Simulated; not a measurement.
# TaC/SiC/TaN: conductance against the thickness of the layer

How fast does the current through TaC/SiC/TaN fall with each added layer? The lower electrode is TaC rock salt(111), the upper one TaN rock salt(111); the barrier is SiC wurtzite(0001) (whole bilayers). In the first transport cell, after relaxation, the nearest pair of electrode and barrier is C–C at 2.93 Å, at a slant, too long for a bond, at the lower face and Ta–C at 2.67 Å, along the normal, at the upper one. A gap without bonds adds to the barrier. All share a net of side 3.09 Å, which strains the lower electrode by -2.5 %, the upper one by -1.1 % and the barrier by +0.0 %, against typed lattice constants near PBE's. The first steps treat the bulk electrodes alone.

Method: PBE DFT, plane waves, PAW files, in the first sound run; inputs show where later runs differ.

**1. The starting structure**

Symmetry: R-3m, No. 166, trigonal system. The conventional cell has a = 3.090 Å, b = 3.090 Å, c = 7.893 Å, α = 90.00°, β = 90.00°, γ = 120.00°. Ta has 6 C at 2.22 Å nearest. C has 6 Ta at 2.22 Å nearest. Farther neighbours are not listed.

**2. The strained electrode, electrode TaC rock salt(111)**

The electrode is held to the junction's net and relaxed along the normal; its spacing is used for the ideal lead layers.

The input, input.yaml:

```yaml
crystal:
  lattice:
    - [3.09, 0.0, 0.0]
    - [-1.545, 2.6760184977, 0.0]
    - [0.0, 0.0, 7.8930526368]
  atoms:
    - { symbol: Ta, position: [0.0, 0.0, 0.0] }
    - { symbol: C, position: [0.3333333333, 0.6666666667, 0.1666666667] }
    - { symbol: Ta, position: [0.6666666667, 0.3333333333, 0.3333333333] }
    - { symbol: C, position: [0.0, 0.0, 0.5] }
    - { symbol: Ta, position: [0.3333333333, 0.6666666667, 0.6666666667] }
    - { symbol: C, position: [0.6666666667, 0.3333333333, 0.8333333333] }
kpoints:
  mp_grid: { grid: [12, 12, 4] }
scf:
  occupations: { method: fermi_dirac, width: 0.1 }
  max_iter: 150
hamiltonian:
  xc: pbe
relax:
  f_tol: 0.01
  max_steps: 40
  cell: { fix: [a, b, angles] }
```

On the command line:

```console
$ dft run input.yaml --threads 4 --pin off --max-ram 10240MiB --backend cpu --events-out ev --progress --plain --runs-dir out
```

Numbers of over 12 decimals in the logs are rounded to 6 here.

Output:

```text
Engine: dft, aarch64-unknown-linux-gnu
Pseudopotentials: kind: paw
Pseudopotential: Ta, paw, valence charge 13, recommended cutoff 420 eV (normal), Ta.paw
Pseudopotential: C, paw, valence charge 4, recommended cutoff 420 eV (normal), C.paw
Functional definition: PBE
  parameter kappa = 0.804
  parameter beta = 0.066725
  exchange = pbe_x(kappa = kappa, mu = beta*pi^2/3)
  correlation = pbe_c(beta = beta)
Crystal: 6 atoms, lattice volume = 65.267 Å³
Basis set: ecut = 420 eV, 1239 PW (Γ), exchange–correlation on 48×48×108 points (8 copies of the dense FFT grid, shifted against one another)
Bands: 32, of which v1, the nominal top of the filled ones, is band 26 counted from 1 (25 counted from 0)
Symmetry: 36 space group operations
Space group: R-3m (ITA 166), of the structure as read, at distance tolerance 4.0e-5 Å
k-points: 69 of 576
Non-local potential: Ta, projectors of the file, l = 0: 3, l = 1: 2, l = 2: 2, l = 3: 1
Non-local potential: C, projectors of the file, l = 0: 2, l = 1: 2, l = 2: 1
PAW form: soft (Blöchl's): semilocal exchange-correlation on the pseudo side does not see the compensation charge
PAW one-centre angular grid: Ta, 590 points (default); XC on 64 Gauss nodes
PAW one-centre angular grid: C, 110 points (default); XC on 64 Gauss nodes
Initial density: superposition of atomic densities (neutral atoms: chi_scale 0, normalization atom), corrected by the library's trained network
Initial wavefunctions: pseudopotential atomic-orbital guess
Functional: x = pbe(κ = 0.804, μ = 0.219515), c = pbe(β = 0.066725)
SCF iter   1: F=—  HF=-30553.038216 eV  |F-HF|=—  |Δ(HF+E_count)|=         —  Δρ=2.00e-3  dr2=1.59e-3  ethr=1.77e-3  ⟨swp⟩=5.4  Hψ=8995  notcnv=0
preconditioner: auto → Kerker (q_TF=auto, 2.618 Å⁻¹)  [metal: Δε(μ)=0.021 eV  Ē_g=8.513 eV  σ=0.100 eV  W_gap=0.05  n_scr=24 (ndim 8)  ℏωp=23.9 eV  f_vac=0.000  D(μ)=1.84/eV (n_scr^D=4)]
SCF iter   2: F=—  HF=-30553.037969 eV  |F-HF|=—  |Δ(HF+E_count)|=   2.47e-4  Δρ=1.11e-3  dr2=3.57e-4  ethr=3.11e-6  ⟨swp⟩=2.0  Hψ=4494  notcnv=0
SCF iter   3: F=—  HF=-30553.038241 eV  |F-HF|=—  |Δ(HF+E_count)|=   2.72e-4  Δρ=2.60e-4  dr2=2.12e-5  ethr=7.01e-7  ⟨swp⟩=2.0  Hψ=3069  notcnv=0
SCF iter   4: F=—  HF=-30553.038290 eV  |F-HF|=—  |Δ(HF+E_count)|=   4.86e-5  Δρ=5.29e-5  dr2=1.73e-6  ethr=4.16e-8  ⟨swp⟩=2.0  Hψ=2923  notcnv=0
iter 5 did not close the SCF: its close was put off for the readings that it lacked (scf_convergence_deferred on its scf_iter line)
SCF iter   5: F=-30553.038290 eV  HF=-30553.038290 eV  |F-HF|=2.87e-8  |Δ(HF+E_count)|=   9.50e-8  Δρ=1.56e-5  dr2=9.52e-8  ethr=3.40e-9  ⟨swp⟩=2.0  Hψ=3123  notcnv=0
SCF iter   6: F=-30553.038290 eV  HF=-30553.038290 eV  |F-HF|=3.35e-10  |Δ(HF+E_count)|=  6.58e-10  Δρ=2.18e-6  dr2=1.95e-9  ethr=1.87e-10  ⟨swp⟩=2.9  Hψ=7525  notcnv=0
SCF 1 converged in 6 iterations: F = -30553.038290 eV  dr2 = 1.95e-9
  greatest PAW one-centre occupation: 0.999 electrons in one spin orbital (limit 2), on the Ta atom at site 4 (counted from 0), in its partial waves of l = 0
relax step   1: F+E_penalty+E_count = -30553.03828990 eV  Δ(F+E_penalty+E_count) = +0.000e0 eV  max|allowed force component| = 7.648e-27 eV/Å  Δτ_max = 0.0000 Å  P = +10.436 GPa  Ω = 65.267 Å³  fix = [a, b, alpha, beta, gamma]  reactions: a +15.871, b +15.871 GPa  (6 SCF iters, dr2 threshold 1.00e-7 eV, accepted)
Crystal: 6 atoms, lattice volume = 65.178 Å³
Initial density: handed on by an earlier stage of this run
Initial wavefunctions: those handed on with the density
iter 1 solved again at ethr=1.49e-7 eV; its pass at ethr=3.10e-3 eV (dr2=7.58e-5 eV) is discarded
SCF iter   1: F=—  HF=-30553.038449 eV  |F-HF|=—  |Δ(HF+E_count)|=         —  Δρ=3.09e-4  dr2=7.26e-5  ethr=1.49e-7  ⟨swp⟩=2.3  Hψ=11009  notcnv=0
preconditioner: auto → Kerker (q_TF=auto, 2.619 Å⁻¹)  [metal: Δε(μ)=0.016 eV  Ē_g=8.518 eV  σ=0.100 eV  W_gap=0.04  n_scr=24 (ndim 8)  ℏωp=23.9 eV  f_vac=0.000  D(μ)=1.84/eV (n_scr^D=4)]
SCF iter   2: F=—  HF=-30553.038475 eV  |F-HF|=—  |Δ(HF+E_count)|=   2.59e-5  Δρ=9.38e-5  dr2=5.72e-6  ethr=1.42e-7  ⟨swp⟩=2.0  Hψ=3094  notcnv=0
SCF iter   3: F=—  HF=-30553.038473 eV  |F-HF|=—  |Δ(HF+E_count)|=   1.27e-6  Δρ=3.17e-5  dr2=5.61e-7  ethr=9.25e-10  ⟨swp⟩=5.0  Hψ=7520  notcnv=0
SCF iter   4: F=-30553.038473 eV  HF=-30553.038473 eV  |F-HF|=6.48e-10  |Δ(HF+E_count)|=   1.37e-7  Δρ=4.14e-6  dr2=8.88e-9  ethr=9.25e-10  ⟨swp⟩=4.0  Hψ=6994  notcnv=0
SCF 2 converged in 4 iterations: F = -30553.038473 eV  dr2 = 8.88e-9
relax step   2: F+E_penalty+E_count = -30553.03847312 eV  Δ(F+E_penalty+E_count) = -1.832e-4 eV  max|allowed force component| = 4.486e-27 eV/Å  Δτ_max = 0.0000 Å  P = +10.934 GPa  Ω = 65.178 Å³  energy of the carried Pulay correction = +1.736e-4 eV  fix = [a, b, alpha, beta, gamma]  reactions: a +16.201, b +16.201 GPa  (4 SCF iters, dr2 threshold 4.72e-7 eV, accepted)
Crystal: 6 atoms, lattice volume = 65.220 Å³
iter 1 solved again at ethr=3.40e-8 eV; its pass at ethr=3.10e-3 eV (dr2=1.73e-5 eV) is discarded
SCF iter   1: F=—  HF=-30553.038405 eV  |F-HF|=—  |Δ(HF+E_count)|=         —  Δρ=1.49e-4  dr2=1.66e-5  ethr=3.40e-8  ⟨swp⟩=2.3  Hψ=11006  notcnv=0
preconditioner: auto → Kerker (q_TF=auto, 2.619 Å⁻¹)  [metal: Δε(μ)=0.018 eV  Ē_g=8.511 eV  σ=0.100 eV  W_gap=0.04  n_scr=24 (ndim 8)  ℏωp=23.9 eV  f_vac=0.000  D(μ)=1.85/eV (n_scr^D=4)]
SCF iter   2: F=—  HF=-30553.038444 eV  |F-HF|=—  |Δ(HF+E_count)|=   3.85e-5  Δρ=4.42e-5  dr2=1.23e-6  ethr=3.25e-8  ⟨swp⟩=2.0  Hψ=3091  notcnv=0
SCF iter   3: F=-30553.038443 eV  HF=-30553.038443 eV  |F-HF|=4.71e-8  |Δ(HF+E_count)|=   2.62e-7  Δρ=1.45e-5  dr2=1.11e-7  ethr=7.87e-10  ⟨swp⟩=4.3  Hψ=7015  notcnv=0
SCF 3 converged in 3 iterations: F = -30553.038443 eV  dr2 = 1.11e-7
relax step   3: F+E_penalty+E_count = -30553.03844325 eV  Δ(F+E_penalty+E_count) = +2.988e-5 eV  max|allowed force component| = 1.567e-26 eV/Å  Δτ_max = 0.0000 Å  P = +10.695 GPa  Ω = 65.220 Å³  energy of the carried Pulay correction = +9.031e-5 eV  fix = [a, b, alpha, beta, gamma]  reactions: a +16.043, b +16.043 GPa  (3 SCF iters, dr2 threshold 4.01e-7 eV, accepted)
Initial wavefunctions: pseudopotential atomic-orbital guess (no wavefunctions were taken with the density)
iter 1 solved again at ethr=3.21e-8 eV; its pass at ethr=3.10e-3 eV (dr2=1.64e-5 eV) is discarded
SCF iter   1: F=—  HF=-30553.038338 eV  |F-HF|=—  |Δ(HF+E_count)|=         —  Δρ=1.50e-5  dr2=1.11e-7  ethr=3.21e-8  ⟨swp⟩=3.6  Hψ=15351  notcnv=0
preconditioner: auto → Kerker (q_TF=auto, 2.619 Å⁻¹)  [metal: Δε(μ)=0.018 eV  Ē_g=8.511 eV  σ=0.100 eV  W_gap=0.05  n_scr=24 (ndim 8)  ℏωp=23.9 eV  f_vac=0.000  D(μ)=1.84/eV (n_scr^D=4)]
SCF iter   2: F=—  HF=-30553.038383 eV  |F-HF|=—  |Δ(HF+E_count)|=   4.42e-5  Δρ=9.06e-6  dr2=4.38e-8  ethr=2.17e-10  ⟨swp⟩=2.1  Hψ=3409  notcnv=0
SCF iter   3: F=—  HF=-30553.038383 eV  |F-HF|=—  |Δ(HF+E_count)|=   1.08e-8  Δρ=1.11e-6  dr2=4.17e-10  ethr=8.58e-11  ⟨swp⟩=3.0  Hψ=4194  notcnv=0
SCF iter   4: F=-30553.038383 eV  HF=-30553.038383 eV  |F-HF|=5.09e-11  |Δ(HF+E_count)|=  1.02e-10  Δρ=2.95e-7  dr2=5.93e-11  ethr=1.00e-12  ⟨swp⟩=4.7  Hψ=7329  notcnv=0
SCF 4 converged in 4 iterations: F = -30553.038383 eV  dr2 = 5.93e-11
relax step   4: F+E_penalty+E_count = -30553.03838254 eV  Δ(F+E_penalty+E_count) = +6.071e-5 eV  max|allowed force component| = 1.171e-27 eV/Å  Δτ_max = 0.0000 Å  P = +10.693 GPa  Ω = 65.220 Å³  fix = [a, b, alpha, beta, gamma]  reactions: a +16.042, b +16.042 GPa  stress off target by 3.65e-3 GPa on what of the cell is left free  SCF on the basis re-selected at this cell (its energy is not comparable with the rows above)  (4 SCF iters)
basis re-selected at this cell: Δ(F+E_penalty+E_count) = +6.071e-5 eV, ΔP = -0.002 GPa vs the last step (what re-selecting the basis moved, of the pressure what is left beyond the Pulay correction that the steps carried, after the strain that the cell walked since its last selection, with what the two solves' SCF thresholds leave and, on support functions, any second-order correction that the steps lacked; it is no m [...]
SCF converged after 4 iterations
Free energy (F): -30553.038383 eV
Harris-Foulkes:  -30553.038383 eV  (|F-HF|=5.09e-11)
Internal energy: -30552.978285 eV  (E = F + TS)
E sigma→0 (E₀):  -30553.008334 eV
Entropy (-TS):   -0.060098 eV (-10.016 meV/atom)
Fermi energy:    20.373486 eV
--- Per-component energies (eV) ---
  E_band       = -174.711232
  E_kinetic    = 1375.708792
  E_local      = -1626.897067  (includes V_loc(G=0)·N_el)
  E_nonlocal   = 123.953214
  E_hartree    = 556.284301
  E_xc         = -805.886555
  E_vxc        = -799.320217  (∫ρ·V_xc dr)
  E_paw        = -25488.444195  (= ΣΔE_a)
  E_vpaw       = -360.725046  (= ΣTr[D̂ρ^β])
  E_aug_tail   = 0.000470  (compensation charges beyond the density's cutoff)
  E_ewald      = -4687.697245
  E_smearing   = -0.060098  (= −TS)
  E_closure    = -0.000000  (closes the sum)
  Σ components = -30553.038383   (vs F -30553.038383, Δ=0.00e0)
--- Forces (eV/Å), atoms counted from 1 ---
  atom   1  Ta    -0.00000000     0.00000000     0.00000000
  atom   2  C      0.00000000    -0.00000000     0.00000000
  atom   3  Ta    -0.00000000    -0.00000000     0.00000000
  atom   4  C      0.00000000    -0.00000000     0.00000000
  atom   5  Ta    -0.00000000     0.00000000     0.00000000
  atom   6  C      0.00000000    -0.00000000    -0.00000000
  max |Σ_I F_I| component: 1.63e-27 eV/Å
--- Stress (GPa, compression-positive) ---
       16.041728       0.000000      -0.000000
        0.000000      16.041728      -0.000000
       -0.000000      -0.000000      -0.003651
  P = ⅓ Tr σ = 10.6933 GPa (106.933 kbar)
--- Relaxed structure (3 steps of the walk, 3 accepted, 1 SCFs on fresh bases) ---
  F+E_penalty+E_count = -30553.03838254 eV   max|allowed force component| = 1.171e-27 eV/Å   (the final SCF, on the basis selected at the relaxed cell)
  cell:  # Å, volume = 65.2204 Å³
    - [3.090000, 0, 0]
    - [-1.545000, 2.676018, 0]
    - [0, 0, 7.887437]
  atoms:
    - { symbol: Ta, position: [0, 0, 0] }
    - { symbol: C, position: [0.333333, 0.666667, 0.166667] }
    - { symbol: Ta, position: [0.666667, 0.333333, 0.333333] }
    - { symbol: C, position: [0, 0, 0.5] }
    - { symbol: Ta, position: [0.333333, 0.666667, 0.666667] }
    - { symbol: C, position: [0.666667, 0.333333, 0.833333] }
```

Elapsed: 6.4 s, on 4 threads of Arm Neoverse V1, shared host; peak memory 0.45 GiB; 24 s of CPU time.

Little changed from the start: no atom moved by 0.005 Å and no cell edge by 0.1 %.

This step gave:

- free energy: -30553.0384 eV
- Fermi energy: 20.37 eV
- pressure: 10.69 GPa

**3. Layer spacing of the electrode, electrode TaN rock salt(111)**

System of this step: TaN. The structure is trigonal, space group R-3m (No. 166). The conventional cell has a = 3.090 Å, b = 3.090 Å, c = 7.716 Å, α = 90.00°, β = 90.00°, γ = 120.00°. Nearest to Ta lie 6 N at 2.20 Å. N has 6 Ta at 2.20 Å nearest. Farther neighbours and most contacts between anions are not listed.

The electrode is held to the junction's net and relaxed along the normal; its spacing is used for the ideal lead layers.

input.yaml, the sections that differ from step 2:

```yaml
crystal:
  lattice:
    - [3.09, 0.0, 0.0]
    - [-1.545, 2.6760184977, 0.0]
    - [0.0, 0.0, 7.7163834544]
  atoms:
    - { symbol: Ta, position: [0.0, 0.0, 0.0] }
    - { symbol: "N", position: [0.3333333333, 0.6666666667, 0.1666666667] }
    - { symbol: Ta, position: [0.6666666667, 0.3333333333, 0.3333333333] }
    - { symbol: "N", position: [0.0, 0.0, 0.5] }
    - { symbol: Ta, position: [0.3333333333, 0.6666666667, 0.6666666667] }
    - { symbol: "N", position: [0.6666666667, 0.3333333333, 0.8333333333] }
# kpoints, scf, hamiltonian, relax: as in step 2
```

Output:

```text
[...]
Crystal: 6 atoms, lattice volume = 63.806 Å³
Basis set: ecut = 420 eV, 1225 PW (Γ), exchange–correlation on 48×48×108 points (8 copies of the dense FFT grid, shifted against one another)
Bands: 33, of which v1, the nominal top of the filled ones, is band 27 counted from 1 (26 counted from 0)
Symmetry: 36 space group operations
[...]
k-points: 69 of 576
[...]
SCF iter   1: F=—  HF=-30953.774704 eV  |F-HF|=—  |Δ(HF+E_count)|=         —  Δρ=1.91e-3  dr2=1.34e-3  ethr=1.77e-3  ⟨swp⟩=5.4  Hψ=20103  notcnv=0  defer=15
automatic band count: the SCF goes on with 39 bands, as 33 were too few: the levels above may hold too much charge
[...]
SCF iter   2: F=—  HF=-30953.774566 eV  |F-HF|=—  |Δ(HF+E_count)|=   1.38e-4  Δρ=1.00e-3  dr2=2.73e-4  ethr=2.48e-6  ⟨swp⟩=2.0  Hψ=5061  notcnv=0  defer=13
[...]
SCF iter   6: F=-30953.774950 eV  HF=-30953.774950 eV  |F-HF|=1.09e-10  |Δ(HF+E_count)|=   8.10e-9  Δρ=1.24e-6  dr2=4.06e-10  ethr=2.67e-11  ⟨swp⟩=2.0  Hψ=7927  notcnv=0
SCF 1 converged in 6 iterations: F = -30953.774950 eV  dr2 = 4.06e-10
[...]
relax step   1: F+E_penalty+E_count = -30953.77494995 eV  Δ(F+E_penalty+E_count) = +0.000e0 eV  max|allowed force component| = 1.153e-26 eV/Å  Δτ_max = 0.0000 Å  P = +4.509 GPa  Ω = 63.806 Å³  fix = [a, b, alpha, beta, gamma]  reactions: a +5.615, b +5.615 GPa  (6 SCF iters, dr2 threshold 1.00e-7 eV, accepted)
Crystal: 6 atoms, lattice volume = 64.247 Å³
Bands: 39, of which v1, the nominal top of the filled ones, is band 27 counted from 1 (26 counted from 0)
[...]
SCF iter   6: F=-30953.775917 eV  HF=-30953.775917 eV  |F-HF|=1.82e-11  |Δ(HF+E_count)|=   1.22e-9  Δρ=4.34e-7  dr2=1.02e-10  ethr=1.35e-11  ⟨swp⟩=1.3  Hψ=6827  notcnv=0
SCF 2 converged in 6 iterations: F = -30953.775917 eV  dr2 = 1.02e-10
relax step   2: F+E_penalty+E_count = -30953.77591729 eV  Δ(F+E_penalty+E_count) = -9.673e-4 eV  max|allowed force component| = 3.880e-26 eV/Å  Δτ_max = 0.0000 Å  P = +2.138 GPa  Ω = 64.247 Å³  energy of the carried Pulay correction = -1.375e-3 eV  fix = [a, b, alpha, beta, gamma]  reactions: a +3.491, b +3.491 GPa  (6 SCF iters, dr2 threshold 6.00e-7 eV, accepted)
Crystal: 6 atoms, lattice volume = 64.159 Å³
[...]
SCF iter   6: F=-30953.776347 eV  HF=-30953.776347 eV  |F-HF|=1.46e-11  |Δ(HF+E_count)|=  3.27e-11  Δρ=8.51e-8  dr2=3.43e-12  ethr=1.00e-12  ⟨swp⟩=1.0  Hψ=6659  notcnv=0
SCF 3 converged in 6 iterations: F = -30953.776347 eV  dr2 = 3.43e-12
relax step   3: F+E_penalty+E_count = -30953.77634724 eV  Δ(F+E_penalty+E_count) = -4.300e-4 eV  max|allowed force component| = 7.795e-27 eV/Å  Δτ_max = 0.0000 Å  P = +2.601 GPa  Ω = 64.159 Å³  energy of the carried Pulay correction = -1.103e-3 eV  fix = [a, b, alpha, beta, gamma]  reactions: a +3.907, b +3.907 GPa  (6 SCF iters, dr2 threshold 6.00e-7 eV, accepted)
[...]
SCF iter   8: F=-30953.777509 eV  HF=-30953.777509 eV  |F-HF|=1.82e-11  |Δ(HF+E_count)|=  1.82e-11  Δρ=6.58e-10  dr2=2.03e-16  ethr=1.00e-12  ⟨swp⟩=1.5  Hψ=5711  notcnv=0
SCF 4 converged in 8 iterations: F = -30953.777509 eV  dr2 = 2.03e-16
relax step   4: F+E_penalty+E_count = -30953.77750942 eV  Δ(F+E_penalty+E_count) = -1.162e-3 eV  max|allowed force component| = 6.873e-28 eV/Å  Δτ_max = 0.0000 Å  P = +2.629 GPa  Ω = 64.159 Å³  fix = [a, b, alpha, beta, gamma]  reactions: a +3.923, b +3.923 GPa  stress off target by 4.10e-2 GPa on what of the cell is left free  SCF on the basis re-selected at this cell (its energy is not comparable with the rows above)  (8 SCF iters)
basis re-selected at this cell: Δ(F+E_penalty+E_count) = -1.162e-3 eV, ΔP = +0.029 GPa vs the last step (what re-selecting the basis moved, of the pressure what is left beyond the Pulay correction that the steps carried, after the strain that the cell walked since its last selection, with what the two solves' SCF thresholds leave and, on support functions, any second-order correction that the steps lacked; it is no m [...]
SCF converged after 8 iterations
Free energy (F): -30953.777509 eV
[...]
Internal energy: -30953.692811 eV  (E = F + TS)
E sigma→0 (E₀):  -30953.735160 eV
Entropy (-TS):   -0.084698 eV (-14.116 meV/atom)
Fermi energy:    21.550960 eV
[...]
--- Stress (GPa, compression-positive) ---
        3.923477       0.000000       0.000000
        0.000000       3.923477      -0.000000
        0.000000      -0.000000       0.040956
  P = ⅓ Tr σ = 2.6293 GPa (26.293 kbar)
--- Relaxed structure (3 steps of the walk, 3 accepted, 1 SCFs on fresh bases) ---
[...]
cell:  # Å, volume = 64.1594 Å³
    - [3.090000, 0, 0]
    - [-1.545000, 2.676018, 0]
    - [0, 0, 7.759127]
  atoms:
    - { symbol: Ta, position: [0, 0, 0] }
    - { symbol: N, position: [0.333333, 0.666667, 0.166667] }
    - { symbol: Ta, position: [0.666667, 0.333333, 0.333333] }
    - { symbol: N, position: [0, 0, 0.500000] }
    - { symbol: Ta, position: [0.333333, 0.666667, 0.666667] }
    - { symbol: N, position: [0.666667, 0.333333, 0.833333] }
```

Run time: 8.5 s. Hardware: 4 threads; peak memory 0.46 GiB; 32 s of CPU time.

Step by step:

| step | energy less that of the first step (eV) | largest force component (eV/Å) | pressure (GPa) | volume (Å³) |
| --- | --- | --- | --- | --- |
| 1 | 0.0000 | 0.0000 | 4.51 | 63.81 |
| 2 | -0.0010 | 0.0000 | 2.14 | 64.25 |
| 3 | -0.0014 | 0.0000 | 2.60 | 64.16 |
| 4* | -0.0026 | 0.0000 | 2.63 | 64.16 |

Relaxation steps marked * repeat the geometry before them on a plane-wave basis chosen anew for their cell, so energy and pressure can jump there.

The run keeps the 36 symmetry operations that it works with, so distortions that break them were not tested.

| conventional cell, symmetrised | before | after | change |
| --- | --- | --- | --- |
| a (Å) | 3.090 | 3.090 | +0.0 % |
| b (Å) | 3.090 | 3.090 | +0.0 % |
| c (Å) | 7.716 | 7.759 | +0.6 % |
| volume (Å³/atom) | 10.63 | 10.69 | +0.6 % |

Final coordinates:

```xyz
6
Lattice="3.0900 0.0000 0.0000 -1.5450 2.6760 0.0000 0.0000 0.0000 7.7591" Properties=species:S:1:pos:R:3 pbc="T T T"
Ta    0.0000    0.0000    0.0000
N     0.0000    1.7840    1.2932
Ta    1.5450    0.8920    2.5864
N     0.0000    0.0000    3.8796
Ta    0.0000    1.7840    5.1728
N     1.5450    0.8920    6.4659
```

Numbers from this step:

| Property | Result |
| --- | --- |
| free energy | -30953.7775 eV |
| Fermi energy | 21.55 eV |
| pressure | 2.629 GPa |

The cell grew by 0.6 % in volume.

(Part 1 of 6 ends here.)

[Logs are printed without paths, hosts, clocks, repeated set-up lines and the standing remarks that a program may print on its own settings, such as how far it seeks lower states.]

[Hosts, paths, dates, database ids (printed as entryN), source tags and the programs' standing remarks are cut or masked in the printed files.]
